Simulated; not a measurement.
Computed results, one entry a study.

```json
{"subject": "CuCl (model cell, started as CsCl type): phonons and vibrational spectra", "lattice_ang": [[3.1145, 0.0, -0.0], [0.0, 3.1145, -0.0], [-0.0, -0.0, 3.1145]], "atoms": [["Cu", 0.0, 0.0, 1.0], ["Cl", 0.5, 0.5, 0.5]], "method": "DFT PBEsol, scalar-relativistic, plane waves, PAW; PAW set soft_1", "program": "unnamed code", "settings_of_one_run": "cutoff 420 eV, 16×16×16 k-mesh, 4×4×4 q-mesh, Methfessel-Paxton occupations, smearing width 0.2 eV, PAW set soft 1", "cost": "4 runs, 8.4 min in all on 4 threads of Arm Neoverse V1, shared host (the runs of this entry)", "notes": "The structure was built from a prototype and need not be the compound’s stable phase. The program’s warnings: eigensolver not converged and vibrations at or below zero. With no gap, or one that is small against the smearing, the frequencies hang on the k mesh and the smearing, most of all near Kohn anomalies. A semilocal functional can close a gap that the real compound would have, so the metallic treatment may be an artefact of the level. The PAW files were made for PBE and serve the other functionals too. A phonon run warned that its eigensolver left some bands unconverged in a pass. The starting cell was built on a prototype and not taken from a measurement, so the phase need not exist. These are harmonic frequencies at zero temperature: anharmonic shifts, linewidths and thermal expansion are left out.", "results": {"space_group_after_relaxation_within_0p01_a": "Pm-3m", "volume_per_atom": "15.1 Å³", "electronic_character": "no gap on this mesh", "highest_optical_mode_at_the_zone_centre_no_lo_to_term": "-82.5 cm⁻¹", "lowest_optical_zone_centre_mode": "-82.5 cm⁻¹", "lowest_mode_on_the_q_mesh_acoustic_modes_at_gamma_apart": "-209 cm⁻¹", "highest_frequency_on_the_path_or_at_a_solved_wavevector": "270 cm⁻¹", "imaginary_modes_on_the_4x4x4_q_mesh": "yes"}}
```

[Logs are printed without paths, hosts, clocks, repeated set-up lines and the standing remarks that a program may print on its own settings, such as how far it seeks lower states.]

[Hosts, paths, dates, database ids (printed as entryN), source tags and the programs' standing remarks are cut or masked in the printed files.]
